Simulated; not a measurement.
## Structural relaxation of random alloy of the zinc-blende GaP-GaAs line, x = 0.25 (64 atoms)

The cell holds 64 atoms: 32 Ga, 24 P and 8 As. Its edges and angles: a = 11.143 Å, b = 11.143 Å, c = 11.143 Å, α = 90.0°, β = 90.0°, γ = 90.0°. It derives from GaP (zinc-blende GaP-GaAs) and GaAs, repeated 2×2×2. zinc-blende GaP-GaAs: 64 atoms, 8 of 32 P sites given to As at random, cell and internal coordinates interpolated linearly between the end members (Vegard's rule), displaced by a Gaussian of 0.02 Å. Lattice constants are starting values near those of PBE; then relaxed.

| Property | Result |
| --- | --- |
| method | Kohn-Sham DFT, PBE, PAW (set soft_2), plane waves (and 3 further levels or steps) |
| program | unnamed code |
| settings of one run | cutoff 420 eV, 1×1×1 k-mesh, Fermi-Dirac occupations, smearing width 0.025 eV, threads 4, repeats 1×1×1, PAW set soft 2 |
| cost | 7 runs, 14 min in all on 4 threads of Arm Neoverse V1, shared host (the runs of this entry) |
| notes | One k-point samples the zone, so gaps and level spacings can miss the band edges. The highest filled and lowest empty levels differ by 1.14 eV (at Γ alone); a semilocal functional tends to put such gaps too low. The host structure and its lattice constant were typed by rule, without a check against the phase diagram. Only the Γ point is sampled in the main run, in a cell whose shortest periodic width is 11 Å. |
| energy change in the relaxation | -14.39 meV/atom |
| r.m.s. displacement | 0.058 Å |
| largest displacement | 0.108 Å |
| free energy per atom | -2782.2305 eV/atom |
| density | 4.289 g/cm³ |
| pressure | 0.003924 GPa |
| r.m.s. force component | 0.00105 eV/Å |
| spacing of highest filled and lowest empty level | 1.138 eV |
| wall time of the 7 DFT runs | 14 min |

Relaxation lowers the energy by 14.4 meV/atom and moves atoms by 0.058 Å r.m.s.; the r.m.s. force component goes from 0.34 to 0.0010 eV/Å. Displacements are taken in the final cell, so they leave out its strain. By the final cutoffs no bond was broken or made. The cell grew by 0.1 % in volume.

[Hosts, paths, dates, database ids (printed as entryN), source tags and the programs' standing remarks are cut or masked in the printed files.]
